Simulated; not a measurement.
# I(V) of Ag(100) / 4 layers LiF / Pt(100), part 2 of 2

How much leaks through the barrier in Ag(100) / 4 layers LiF / Pt(100)?

unnamed code; plane-wave DFT, PBE+D3(BJ), PAW files; relaxation of a short slab with its lowest layers held; PAW set soft_1 (the session's first sound run).

So far. Step 2 (Relaxation of a short slab): The largest force component on a free atom ends at 0.024 eV/Å, under the tolerance of 0.03, after 6 steps.

### 3. Current against voltage

Bulk layers are now laid under and over the relaxed middle, so that the leads repeat exactly. The density is solved on a 7×7 mesh with one point along the slab's normal, since vacuum closes the cell; the transmission takes a finer 20×20 mesh, because tunnelling weighs small parts of the zone. The current is taken at 300 K, and the energy step of 0.036 eV resolves that Fermi function; the density is filled with the wider smearing of 0.1 eV, which the coarser mesh needs. The outer part of each lead acts as a reservoir. Both signs of the bias are run because the two electrodes differ.

This step: plane-wave DFT, PBE, PAW files; density and current solved under bias between two reservoirs (Landauer), middle relaxed in a short slab, bulk layers laid on; PAW set soft_1.

System of this step: Ag(100) / 4 layers LiF / Pt(100). The cell holds 34 atoms: 13 Ag, 4 F, 4 Li and 13 Pt. Cell: a = 2.889 Å, b = 2.889 Å, c = 71.547 Å, α = 90.0°, β = 90.0°, γ = 90.0°. It derives from LiF and Ag and Pt. Regions: left lead, 13 atoms (13 Ag); barrier, 8 atoms (4 F and 4 Li); right lead, 13 atoms (13 Pt). Vacuum lies along c.

input.yaml

```yaml
crystal:
  lattice:
    - [2.8893797293, 0.0, 0.0]
    - [0.0, 2.8893797293, 0.0]
    - [0.0, 0.0, 71.5471512366]
  atoms:
    - { symbol: Ag, position: [0.0, 0.0, 0.0978375781] }
    - { symbol: Ag, position: [0.5, 0.5, 0.1263935718] }
    - { symbol: Ag, position: [0.0, 0.0, 0.1549495655] }
    - { symbol: Ag, position: [0.5, 0.5, 0.1835055592] }
    - { symbol: Ag, position: [0.0, 0.0, 0.2120615529] }
    - { symbol: Ag, position: [0.5, 0.5, 0.2406175466] }
    - { symbol: Ag, position: [0.0, 0.0, 0.2691735403] }
    - { symbol: Ag, position: [0.5, 0.5, 0.297729534] }
    - { symbol: Ag, position: [0.0, 0.0, 0.3262855277] }
    - { symbol: Ag, position: [0.5, 0.5, 0.3548415214] }
    - { symbol: Ag, position: [0.0, 0.0, 0.3833975151] }
    - { symbol: Ag, position: [0.5, 0.5, 0.4121102287] }
    - { symbol: Ag, position: [0.0, 0.0, 0.4403479768] }
    - { symbol: F, position: [0.0, 0.0, 0.4769903942] }
    - { symbol: Li, position: [0.5, 0.5, 0.4781233324] }
    - { symbol: F, position: [0.5, 0.5, 0.5048753066] }
    - { symbol: Li, position: [0.0, 0.0, 0.50569688] }
    - { symbol: F, position: [0.0, 0.0, 0.5325786094] }
    - { symbol: Li, position: [0.5, 0.5, 0.5332814687] }
    - { symbol: F, position: [0.5, 0.5, 0.560069467] }
    - { symbol: Li, position: [0.0, 0.0, 0.5613561256] }
    - { symbol: Pt, position: [0.5, 0.5, 0.5989344485] }
    - { symbol: Pt, position: [0.0, 0.0, 0.6244550357] }
    - { symbol: Pt, position: [0.5, 0.5, 0.6497011617] }
    - { symbol: Pt, position: [0.0, 0.0, 0.6749472877] }
    - { symbol: Pt, position: [0.5, 0.5, 0.7001934137] }
    - { symbol: Pt, position: [0.0, 0.0, 0.7254395397] }
    - { symbol: Pt, position: [0.5, 0.5, 0.7506856658] }
    - { symbol: Pt, position: [0.0, 0.0, 0.7759317918] }
    - { symbol: Pt, position: [0.5, 0.5, 0.8011779178] }
    - { symbol: Pt, position: [0.0, 0.0, 0.8264240438] }
    - { symbol: Pt, position: [0.5, 0.5, 0.8516701698] }
    - { symbol: Pt, position: [0.0, 0.0, 0.8769162958] }
    - { symbol: Pt, position: [0.5, 0.5, 0.9021624219] }
kpoints:
  mp_grid: { grid: [7, 7, 1] }
hamiltonian:
  xc: pbe
  pseudopotentials: { kind: paw, paw: { folder: soft_1 } }
scf:
  occupations: { method: fermi_dirac, width: 0.1 }
  max_iter: 80
output:
  current_voltage:
    leads: [[4, 6], [28, 30]]
    bias: [0.5, -0.5, 1.0, -1.0]
    kmesh: [20, 20]
    de: 0.036
    electrode_ends: [12, 21]
  write_potential: true
  write_density: true
  volumetric_format: npy
  elf: true
```

Command:

```console
$ dft run input.yaml --threads 4 --pin off --max-ram 15360MiB --backend cpu --events-out ev --progress --plain --runs-dir out
```

Numbers of over 12 decimals in the logs are rounded to 6 here.

The program printed:

```text
[...]
Crystal: 34 atoms, lattice volume = 597.312 Å³
Basis set: ecut = 420 eV, 11603 PW (Γ)
Bands: 313, of which v1, the nominal top of the filled ones, is band 261 counted from 1 (260 counted from 0)
Symmetry: 8 space group operations
[...]
k-points: 10 of 49
[...]
SCF iter   1: F=—  HF=-265572.330961 eV  |F-HF|=—  |Δ(HF+E_count)|=         —  Δρ=7.96e-2  dr2=1.76e2  ethr=3.10e-3  ⟨swp⟩=6.1  Hψ=11793  notcnv=0  defer=109
[...]
SCF iter  13: F=-265560.684300 eV  HF=-265560.684300 eV  |F-HF|=4.81e-8  |Δ(HF+E_count)|=   4.99e-8  Δρ=2.43e-6  dr2=6.32e-8  ethr=1.92e-11  ⟨swp⟩=13.5  Hψ=15533  notcnv=0
SCF 1 converged in 13 iterations: F = -265560.684300 eV  dr2 = 6.32e-8
[...]
bias +0 V, iteration  1: dr2 2.31e-1 eV, mean Fermi level 13.7011 eV
bias +0 V, iteration  2: dr2 7.99e-3 eV, mean Fermi level 13.6953 eV
bias +0 V, iteration  3: dr2 1.90e-3 eV, mean Fermi level 13.6974 eV
bias +0 V, iteration  4: dr2 2.60e-4 eV, mean Fermi level 13.6977 eV
bias +0 V, iteration  5: dr2 4.25e-5 eV, mean Fermi level 13.6981 eV
bias +0 V, iteration  6: dr2 5.77e-6 eV, mean Fermi level 13.6981 eV
bias +0 V, iteration  7: dr2 6.42e-7 eV, mean Fermi level 13.6981 eV
bias +0 V, iteration  8: dr2 7.05e-8 eV, mean Fermi level 13.6980 eV
bias +0.5 V, iteration  1: dr2 1.56e2 eV, mean Fermi level 13.8800 eV
bias +0.5 V, iteration  2: dr2 1.20e1 eV, mean Fermi level 13.7457 eV
bias +0.5 V, iteration  3: dr2 3.06e-1 eV, mean Fermi level 13.7002 eV
bias +0.5 V, iteration  4: dr2 6.32e-3 eV, mean Fermi level 13.6912 eV
bias +0.5 V, iteration  5: dr2 1.36e-4 eV, mean Fermi level 13.6897 eV
bias +0.5 V, iteration  6: dr2 1.12e-5 eV, mean Fermi level 13.6900 eV
bias +0.5 V, iteration  7: dr2 1.02e-5 eV, mean Fermi level 13.6899 eV
bias +0.5 V, iteration  8: dr2 1.18e-6 eV, mean Fermi level 13.6899 eV
bias +0.5 V, iteration  9: dr2 1.15e-7 eV, mean Fermi level 13.6899 eV
bias +0.5 V, iteration 10: dr2 6.44e-9 eV, mean Fermi level 13.6899 eV
bias -0.5 V, iteration  1: dr2 2.43e-3 eV, mean Fermi level 13.7056 eV
bias -0.5 V, iteration  2: dr2 2.22e-3 eV, mean Fermi level 13.7072 eV
bias -0.5 V, iteration  3: dr2 7.06e-4 eV, mean Fermi level 13.7069 eV
bias -0.5 V, iteration  4: dr2 3.08e-5 eV, mean Fermi level 13.7067 eV
bias -0.5 V, iteration  5: dr2 6.09e-7 eV, mean Fermi level 13.7067 eV
bias -0.5 V, iteration  6: dr2 4.43e-6 eV, mean Fermi level 13.7067 eV
bias -0.5 V, iteration  7: dr2 7.28e-7 eV, mean Fermi level 13.7067 eV
bias -0.5 V, iteration  8: dr2 1.54e-7 eV, mean Fermi level 13.7067 eV
bias -0.5 V, iteration  9: dr2 2.56e-8 eV, mean Fermi level 13.7067 eV
bias +1 V, iteration  1: dr2 1.31e-2 eV, mean Fermi level 13.6814 eV
bias +1 V, iteration  2: dr2 2.13e-3 eV, mean Fermi level 13.6789 eV
bias +1 V, iteration  3: dr2 2.83e-4 eV, mean Fermi level 13.6801 eV
bias +1 V, iteration  4: dr2 2.33e-5 eV, mean Fermi level 13.6808 eV
bias +1 V, iteration  5: dr2 7.90e-6 eV, mean Fermi level 13.6809 eV
bias +1 V, iteration  6: dr2 1.11e-6 eV, mean Fermi level 13.6809 eV
bias +1 V, iteration  7: dr2 2.21e-7 eV, mean Fermi level 13.6809 eV
bias +1 V, iteration  8: dr2 2.65e-8 eV, mean Fermi level 13.6809 eV
bias -1 V, iteration  1: dr2 1.14e-2 eV, mean Fermi level 13.7140 eV
bias -1 V, iteration  2: dr2 6.12e-3 eV, mean Fermi level 13.7169 eV
bias -1 V, iteration  3: dr2 2.21e-3 eV, mean Fermi level 13.7163 eV
bias -1 V, iteration  4: dr2 4.34e-4 eV, mean Fermi level 13.7159 eV
bias -1 V, iteration  5: dr2 2.78e-5 eV, mean Fermi level 13.7157 eV
bias -1 V, iteration  6: dr2 5.04e-5 eV, mean Fermi level 13.7157 eV
bias -1 V, iteration  7: dr2 1.06e-5 eV, mean Fermi level 13.7156 eV
bias -1 V, iteration  8: dr2 5.21e-6 eV, mean Fermi level 13.7156 eV
bias -1 V, iteration  9: dr2 1.88e-6 eV, mean Fermi level 13.7156 eV
bias -1 V, iteration 10: dr2 1.30e-7 eV, mean Fermi level 13.7156 eV
bias -1 V, iteration 11: dr2 7.32e-9 eV, mean Fermi level 13.7155 eV
transmission: 344 of 3432 steps passed
transmission: 689 of 3432 steps passed
[...]
transmission: 3498 of 3498 steps passed
[...]
SCF converged after 13 iterations
Free energy (F): -265560.684300 eV
[...]
Internal energy: -265560.004313 eV  (E = F + TS)
E sigma→0 (E₀):  -265560.344306 eV
Entropy (-TS):   -0.679987 eV (-20.000 meV/atom)
Fermi energy:    13.696111 eV
[...]
--- Band table (eV; the first three rows and the last of 10) ---
  k-point 0: bands = [... 257 lower, 12.6223, 12.6998, 12.8584, 13.0795, 13.0795, 13.1413, 13.2679, 13.3908, ... 48 higher]
  k-point 1: bands = [... 257 lower, 12.6169, 12.7564, 12.8023, 12.8399, 12.8735, 13.0990, 13.1580, 13.1668, ... 48 higher]
  k-point 2: bands = [... 257 lower, 12.8890, 12.9431, 12.9494, 13.3038, 13.4010, 13.4025, 13.4872, 13.6532, ... 48 higher]
  k-point 9: bands = [... 257 lower, 15.0379, 15.4257, 15.6154, 15.8966, 16.2589, 16.2624, 16.4042, 16.4744, ... 48 higher]
--- Current–voltage curve ---
  leads      : [4, 6] from 7.00 to 27.43 and [28, 30] from 44.68 to 64.55 Å, reservoirs outside 20.00 and 51.90
  electrodes : end at 31.51 and 42.85 Å
  density    : 349 bands, filled at a thermal energy of 1.000e-1 eV; current at 300 K
  bias (V)   current (A)   every other point   every other energy   edges, levels   drop (V)   electrons moved   misfit (meV)   iterations
        +0      0.0000e0            0.0000e0             0.0000e0        0.0000e0     +0.000            0.00e0           62.4   8
      +0.5    1.0568e-10          1.0467e-10           1.0571e-10      3.9620e-12     +0.499           2.50e-3           63.5   10
      -0.5   -1.7418e-10         -1.4934e-10          -1.7437e-10      5.7624e-11     -0.497          -2.53e-3           60.5   9
        +1    2.0571e-10          1.9905e-10           2.0525e-10      5.0016e-11     +0.998           4.99e-3           64.6   8
        -1   -4.6822e-10         -4.4713e-10          -4.6807e-10      7.0594e-12     -0.994          -5.07e-3           59.8   11
  At 0 V the conductance is 2.4844e-10 S, 2.9759e9 S/m².
```

Elapsed: 41 min, on 4 threads of Arm Neoverse V1, shared host; peak memory 5.2 GiB.

The column dr2 measures how far the density is from self-consistency, as an energy; F and HF (Harris–Foulkes) agree once it is small.

This run has no spin polarisation although its electron count is odd.

This step gave:

- free energy: -265560.6843 eV
- energy at zero smearing: -265560.3443 eV
- Fermi energy: 13.70 eV
- conductance at 0 V: 2.98e9 S/m²
- conductance at 0 V per cell: 3.21e-6 G₀
- current at 0.5 V: 1.06e-10 A
- voltage drop at 0.5 V: 0.4989 V
- current at -0.5 V: -1.74e-10 A
- voltage drop at -0.5 V: -0.4967 V
- current at 1 V: 2.06e-10 A
- voltage drop at 1 V: 0.9978 V
- current at -1 V: -4.68e-10 A
- voltage drop at -1 V: -0.9945 V
- cell area: 8.349 Å²
- I/V at the lowest positive bias, per cell: 2.73e-6 G₀

Cell area 8.349 Å². Current through one cell, I against bias:

| bias (V) | current through one cell, I (pA) |
| --- | --- |
| -1.000 | -468 |
| -0.500 | -174 |
| 0.000 | 0 |
| 0.500 | 106 |
| 1.000 | 206 |

Curves for up to five of the biases; the window between the two Fermi levels is ±V/2. The transmission per spin, zone mean by energy, zero at the mean Fermi level; read off at these points:

| energy (eV) | 0 V | 0.5 V | -0.5 V | 1 V | -1 V |
| --- | --- | --- | --- | --- | --- |
| -0.792 | - | - | - | 6.1e-6 | 5.9e-6 |
| -0.720 | - | - | - | 5.5e-6 | 4.9e-6 |
| -0.648 | - | - | - | 5.4e-6 | 4.6e-6 |
| -0.540 | - | 5.3e-6 | 9.4e-6 | 4.2e-6 | 9.0e-6 |
| -0.468 | - | 4.8e-6 | 8.9e-6 | 3.7e-6 | 1.1e-5 |
| -0.396 | - | 4.7e-6 | 7.3e-6 | 3.3e-6 | 1.2e-5 |
| -0.324 | - | 3.9e-6 | 5.8e-6 | 3.0e-6 | 8.6e-6 |
| -0.252 | 4.6e-6 | 3.6e-6 | 5.5e-6 | 2.9e-6 | 8.7e-6 |
| -0.144 | 4.5e-6 | 3.0e-6 | 6.0e-6 | 2.7e-6 | 6.6e-6 |
| -0.072 | 4.0e-6 | 2.8e-6 | 4.8e-6 | 2.6e-6 | 5.8e-6 |
| 0.000 | 2.9e-6 | 2.6e-6 | 4.3e-6 | 2.4e-6 | 6.1e-6 |
| 0.072 | 2.8e-6 | 2.6e-6 | 4.2e-6 | 2.4e-6 | 4.8e-6 |
| 0.144 | 2.7e-6 | 2.5e-6 | 4.2e-6 | 2.4e-6 | 4.1e-6 |
| 0.252 | 2.5e-6 | 2.4e-6 | 2.7e-6 | 2.3e-6 | 3.5e-6 |
| 0.324 | - | 2.3e-6 | 2.5e-6 | 2.3e-6 | 3.2e-6 |
| 0.396 | - | 2.4e-6 | 2.5e-6 | 2.2e-6 | 3.4e-6 |
| 0.468 | - | 2.3e-6 | 2.4e-6 | 2.2e-6 | 2.7e-6 |
| 0.540 | - | 2.3e-6 | 2.2e-6 | 2.2e-6 | 2.6e-6 |
| 0.648 | - | - | - | 2.2e-6 | 2.5e-6 |
| 0.720 | - | - | - | 2.2e-6 | 2.4e-6 |
| 0.792 | - | - | - | 2.2e-6 | 2.3e-6 |

Open channels of the leads at 0 V, zone mean against energy, zero at the Fermi level:

| energy (eV) | channels left | channels right |
| --- | --- | --- |
| -0.288 | 0.892 | 2.59 |
| -0.252 | 0.892 | 2.53 |
| -0.216 | 0.892 | 2.48 |
| -0.180 | 0.912 | 2.48 |
| -0.144 | 0.912 | 2.33 |
| -0.108 | 0.932 | 2.37 |
| -0.072 | 0.932 | 2.33 |
| -0.036 | 0.932 | 2.21 |
| 0.000 | 0.932 | 2.04 |
| 0.036 | 0.932 | 1.94 |
| 0.072 | 0.932 | 1.83 |
| 0.108 | 0.932 | 1.81 |
| 0.144 | 0.932 | 1.76 |
| 0.180 | 0.932 | 1.74 |
| 0.216 | 0.932 | 1.69 |
| 0.252 | 0.932 | 1.72 |
| 0.288 | 0.932 | 1.63 |

Table of Hartree potential energy less that at 0 V, planar mean by z:

| z (Å) | 0.5 V (eV) | -0.5 V (eV) | 1 V (eV) | -1 V (eV) |
| --- | --- | --- | --- | --- |
| 0.0 | -0.0119 | 0.00728 | -0.0194 | 0.0141 |
| 2.5 | 0.103 | -0.107 | 0.209 | -0.214 |
| 5.0 | 0.213 | -0.214 | 0.428 | -0.429 |
| 7.5 | 0.241 | -0.239 | 0.481 | -0.477 |
| 10.0 | 0.241 | -0.242 | 0.482 | -0.482 |
| 12.5 | 0.242 | -0.243 | 0.482 | -0.485 |
| 15.0 | 0.242 | -0.241 | 0.483 | -0.481 |
| 17.5 | 0.241 | -0.237 | 0.480 | -0.475 |
| 20.0 | 0.241 | -0.238 | 0.481 | -0.476 |
| 22.5 | 0.242 | -0.241 | 0.483 | -0.481 |
| 25.0 | 0.242 | -0.241 | 0.482 | -0.481 |
| 27.5 | 0.242 | -0.241 | 0.483 | -0.482 |
| 30.0 | 0.239 | -0.238 | 0.477 | -0.476 |
| 32.5 | 0.230 | -0.229 | 0.459 | -0.457 |
| 35.0 | 0.110 | -0.110 | 0.219 | -0.220 |
| 37.5 | -0.0379 | 0.0379 | -0.0768 | 0.0757 |
| 40.0 | -0.172 | 0.172 | -0.346 | 0.345 |
| 42.5 | -0.259 | 0.259 | -0.518 | 0.519 |
| 45.0 | -0.258 | 0.259 | -0.517 | 0.518 |
| 47.5 | -0.258 | 0.259 | -0.517 | 0.517 |
| 50.0 | -0.258 | 0.259 | -0.517 | 0.518 |
| 52.5 | -0.257 | 0.258 | -0.515 | 0.516 |
| 55.0 | -0.258 | 0.258 | -0.516 | 0.516 |
| 57.5 | -0.258 | 0.259 | -0.517 | 0.517 |
| 60.0 | -0.258 | 0.259 | -0.518 | 0.517 |
| 62.5 | -0.258 | 0.259 | -0.518 | 0.517 |
| 65.0 | -0.259 | 0.259 | -0.518 | 0.519 |
| 67.5 | -0.197 | 0.192 | -0.386 | 0.384 |
| 70.0 | -0.0830 | 0.0782 | -0.160 | 0.156 |

Electrostatic potential energy in the ca plane at fractional y = 0.000, with atoms of Ag and F and Li and Pt within 0.2 Å of it. With pseudopotentials it is smooth inside the atoms' cores, unlike the true potential.

Values in eV, 5 rows by 16 columns, each cell a mean:
```
 -9   3  -2   4  -9   4  -2   4  17  17  -6 -48   3  15 -30 -33
 16  16  14  15  16  17  14  15  17  16  11  -2  13  15   4   3
 16  16  16  16  17  17  16  17  17  15  15  13  15  14  14  14
 11  14  11  12  11  15  11  13  17  16   7 -19  11  15  -7  -9
-16  -3  -8   0 -17  -2  -8   0  17  17 -11 -52   0  15 -36 -39
```
Columns run along c (16.0 Å, from fractional 0.47 to 0.69 of the cell; values clipped at the 3rd and 97th percentile), rows up along a (2.9 Å). Atoms in or near the plane, at fractional coordinates: F at (0.48, 0.00), Li at (0.51, 0.00), F at (0.53, 0.00), Li at (0.56, 0.00), Pt at (0.62, 0.00), Pt at (0.67, 0.00).

Valence density in the ca plane at fractional y = 0.000, with atoms of Ag and F and Li and Pt within 0.2 Å of it. It is the smooth field of the valence electrons, not physical close to the nuclei.

Values in units of 1e0 e/Å³, 5 rows by 16 columns, each cell a mean:
```
3.6 1.7 1.4 0.8 3.8 1.6 1.4 0.7 0.1 0.1 1.6 7.0 0.8 0.2 4.4 4.8
0.3 0.2 0.1 0.1 0.3 0.2 0.1 0.0 0.1 0.2 0.4 1.1 0.3 0.3 0.7 0.8
0.1 0.1 0.1 0.0 0.1 0.1 0.1 0.0 0.1 0.3 0.3 0.3 0.3 0.3 0.3 0.3
0.7 0.4 0.1 0.1 0.7 0.4 0.1 0.1 0.1 0.2 0.6 2.4 0.4 0.2 1.5 1.7
5.7 2.7 2.6 1.5 6.0 2.5 2.7 1.3 0.0 0.1 2.1 8.9 1.1 0.2 5.6 6.2
```
Columns run along c (16.0 Å, from fractional 0.47 to 0.69 of the cell), rows up along a (2.9 Å). Atoms in or near the plane, at fractional coordinates: F at (0.48, 0.00), Li at (0.51, 0.00), F at (0.53, 0.00), Li at (0.56, 0.00), Pt at (0.62, 0.00), Pt at (0.67, 0.00).

ELF in the ca plane at fractional y = 0.000, with atoms of Ag and F and Li and Pt within 0.2 Å of it. It is the smooth field of the valence electrons, not physical close to the nuclei.

Ten even steps from '0' (0.15 × 1e-1) to '9' (9.69 × 1e-1), each cell a mean:
```
11111357542111113566420477785038505877850387
11111244421111112344310267763001003677620010
11111122211111111222210024420000000344200000
11111111111111111111110000000000000000000000
11111111111111111111110012210000000122100000
11111233321111112233210156651000002566510000
11111345531111113455420378874014204788740153
11112468642111123587420476685059705866850599
```
Columns run along c (16.0 Å, from fractional 0.35 to 0.57 of the cell), rows up along a (2.9 Å). Atoms in or near the plane, at fractional coordinates: Ag at (0.38, 0.00), Ag at (0.44, 0.00), F at (0.48, 0.00), Li at (0.51, 0.00), F at (0.53, 0.00), Li at (0.56, 0.00).

The biased cycles converged, and the potential of a lead differs from one period to the next by at most 65 meV, more than the few hundredths of an eV wanted.

By hand: at 1 V the transmission averages 2.6e-6 per spin between −V/2 and V/2, so I ≈ G0 T V = 7.748×10⁻⁵ S × 2.6e-6 × 1 V = 2.0e-10 A, against 2.1e-10 A from the program's sum.

### 4. Differences of the sweep

This step: plane-wave DFT, PBE, PAW files; density and current solved under bias between two reservoirs (Landauer), differences of the sweep; PAW set soft_1.

The dI/dV by differences by bias:

| bias (V) | dI/dV by differences (G0 a cell) |
| --- | --- |
| -0.750 | 7.6e-6 |
| -0.250 | 4.5e-6 |
| 0.250 | 2.7e-6 |
| 0.750 | 2.6e-6 |

Rectification, by row:

| \|V\| (V) | I(+V) / \|I(-V)\| |
| --- | --- |
| 0.5 | 0.6067 |
| 1 | 0.4393 |

### 5. Outcome

```json
{"conductance at 0 V": "3.0e9 S/m²", "current density at -1 V": "-5.61e9 A/m²", "current density at -0.5 V": "-2.09e9 A/m²", "current density at 0.5 V": "1.27e9 A/m²", "current density at 1 V": "2.46e9 A/m²", "voltage drop at 1 V": "0.998 V"}
```

In words: The junction passes 2.5e9 A/m² at 1 V and has a conductance of 3.0e9 S/m² at 0 V. With 3.2e-6 G0 per surface cell the junction is in the tunnelling regime. 99.8 % of the bias falls between the cuts in the two leads at 1 V, the rest at the reservoirs. From 0.5 to 1 V in size, I/V changes by a factor of 0.97 on the positive branch (near linear) and 1.3 on the negative one (superlinear). At ±1 V the current is 2.3 times larger when the upper lead has the higher Fermi level, and the half mesh gives the same sense (2.2). The leads' potential fails to repeat by up to 65 meV, more than the few hundredths of an eV wanted. The program's estimate of what unresolved edges and levels may hide is 0.33 times the current at worst; it passes a fifth at -0.5 and 1 V, so those currents, and ratios taken from them, are uncertain by as much. On every other k-point the current differs by up to 14 % (at -0.5 V), so the mesh isn't converged. A semilocal functional makes the barrier's gap too small, which is expected to leave the current too high. Spin-orbit coupling is left out, which matters for Pt. The LiF is strained by 1.5 % in plane. Pt(100) is stretched by 4.2 % in plane to fit Ag(100), at its own atomic volume.

[Logs are printed without paths, hosts, clocks, repeated set-up lines and the standing remarks that a program may print on its own settings, such as how far it seeks lower states.]

[Hosts, paths, dates, database ids (printed as entryN), source tags and the programs' standing remarks are cut or masked in the printed files.]
